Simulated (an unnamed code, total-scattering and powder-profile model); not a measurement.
# The PDF of Li2ScBr4

Space group P-42m (no. 111), a = 5.9274 Å, c = 6.1885 Å.

| site | atom | x | y | z |
| --- | --- | --- | --- | --- |
| 4n | Br | 3/4 | 3/4 | 0.2612 |
| 1a | Sc | 0 | 0 | 0 |
| 2f | Li | 1/2 | 0 | 1/2 |

The structure is made up (other elements in a known structure type) and was relaxed with DFT (PBE) in that symmetry; it need not be stable.

G(r) = 4πr[ρ(r) − ρ₀] is calculated in real space: each pair gives a Gaussian of variance (Ui + Uj)(1 − δ₂/r² + Qbroad²r²) and weight bi bj/⟨b⟩², damped by exp(−(Qdamp r)²/2) and cut at Qmax. Settings: neutron weights, Uiso Br 0.0059, Sc 0.0074, Li 0.0092 Å², Qmax 35 Å⁻¹, Qdamp 0.006 Å⁻¹, Qbroad 0.017 Å⁻¹, δ₂ 2.5 Å², r up to 15.0 Å.

Q: Where are the maxima of G(r), and which pairs make the first ones?

| maximum (Å) | G (Å⁻²) | heaviest pairs near it |
| --- | --- | --- |
| 2.66 | 3.7 | Br–Sc 2.646 Å, 1 per Br on average; Br–Li 2.564 Å, 2 per Br on average (negative weight) |
| 4.19 | 5.5 | Br–Br 4.186 to 4.191 Å, 8 per Br on average; Sc–Li 4.285 Å, 8 per Sc on average (negative weight) |

Weights bi bj/⟨b⟩² an atom pair: Br–Br 1.78, Br–Sc 3.22, Br–Li -0.50, Sc–Sc 5.82, Sc–Li -0.90, Li–Li 0.14.

Pairs of Li with the other elements have negative weight and lower G where they fall.

Maxima of clear prominence from the shortest distance on, r in Å (G in Å⁻²): 2.66 (3.7), 4.19 (5.5), 4.99 (4.1), 5.94 (2.3), 6.52 (2.0), 7.39 (4.6), 8.55 (4.0), 9.39 (1.9), 10.45 (1.5), 11.24 (6.2), 12.59 (0.4), 13.16 (3.3), 13.72 (1.5), 14.12 (0.7), 14.68 (2.9).

Partial contributions at the maxima (each with its share of the baseline):

| r (Å) | Br-Br | Br-Sc | Br-Li | Sc-Sc | Sc-Li | Li-Li |
| --- | --- | --- | --- | --- | --- | --- |
| 2.65 | -0.6 | 5.4 | -1.1 | -0.1 | 0.1 | 0.0 |
| 4.20 | 7.3 | -0.9 | 0.3 | -0.2 | -1.1 | 0.1 |
| 5.00 | -1.2 | 6.5 | -1.2 | -0.2 | 0.1 | 0.0 |
| 5.95 | 1.2 | -1.3 | 0.4 | 1.7 | 0.2 | 0.1 |
| 6.50 | -1.5 | 4.3 | -0.7 | -0.3 | 0.2 | 0.0 |
| 7.40 | 7.1 | -1.5 | 0.4 | -0.4 | -1.2 | 0.1 |
| 8.55 | 2.0 | -1.3 | 0.4 | 2.6 | 0.3 | 0.1 |
| 9.40 | 4.0 | -1.9 | 0.6 | -0.5 | -0.4 | 0.1 |
| 10.45 | 0.3 | -0.7 | 0.1 | 1.5 | 0.3 | 0.0 |
| 11.25 | 7.9 | -0.4 | 0.0 | -0.5 | -0.9 | 0.1 |
| 12.60 | 3.1 | -2.0 | 0.4 | -0.5 | -0.7 | 0.0 |
| 13.15 | 0.6 | 1.4 | 0.1 | 0.8 | 0.4 | 0.1 |

The run (unnamed code, cell relaxation, PBE, Li2ScBr4, 7 atoms, k-mesh 5×5×4, cutoff 420 eV) took 12 s on 4 threads of Intel Xeon 6975P-C (Granite Rapids), shared host.

[A formula made up here can match a known compound.]
